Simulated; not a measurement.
## Structural relaxation of random alloy of the zinc-blende AlAs-InAs line, x = 0.375 (64 atoms)

The cell holds 64 atoms: 20 Al, 32 As and 12 In. Its edges and angles: a = 11.781 Å, b = 11.781 Å, c = 11.782 Å, α = 90.0°, β = 90.0°, γ = 90.0°. It derives from AlAs (zinc-blende AlAs-InAs) and InAs, repeated 2×2×2. zinc-blende AlAs-InAs: 64 atoms, 12 of 32 Al sites given to In at random, cell and internal coordinates interpolated linearly between the end members (Vegard's rule), displaced by a Gaussian of 0.02 Å. Lattice constants are starting values near those of PBE; then relaxed.

```
method                                           : Kohn-Sham DFT, PBE, PAW (set soft_2), plane waves (and 1 further level or step)
program                                          : unnamed code
settings of one run                              : cutoff 420 eV, 2×2×2 k-mesh, Fermi-Dirac occupations, smearing width 0.1 eV, threads 6, repeats 1×1×1, PAW set soft 2
cost                                             : 5 runs, 55 s in all on 1 × NVIDIA H100 80GB HBM3 with 6 threads of AMD EPYC 7R13 (Zen 3), shared host (the runs of this entry)
notes                                            : The host structure and its lattice constant were typed by rule, without a check against the phase diagram.
energy change in the relaxation                  : -54.3 meV/atom
r.m.s. displacement                              : 0.12 Å
largest displacement                             : 0.231 Å
free energy per atom                             : -3646.0172 eV/atom
density                                          : 4.382 g/cm³
pressure                                         : -0.001778 GPa
r.m.s. force component                           : 0.00168 eV/Å
spacing of highest filled and lowest empty level : 0.8068 eV
wall time of the 5 DFT runs                      : 55 s
```

Relaxation lowers the energy by 54.3 meV/atom and moves atoms by 0.12 Å r.m.s.; the r.m.s. force component goes from 0.60 to 0.0017 eV/Å. Displacements are taken in the final cell, so they leave out its strain. By the final cutoffs no bond was broken or made. The cell shrank by 0.6 % in volume.

[Logs are printed without paths, hosts, clocks, repeated set-up lines and the standing remarks that a program may print on its own settings, such as how far it seeks lower states.]

[Hosts, paths, dates, database ids (printed as entryN), source tags and the programs' standing remarks are cut or masked in the printed files.]
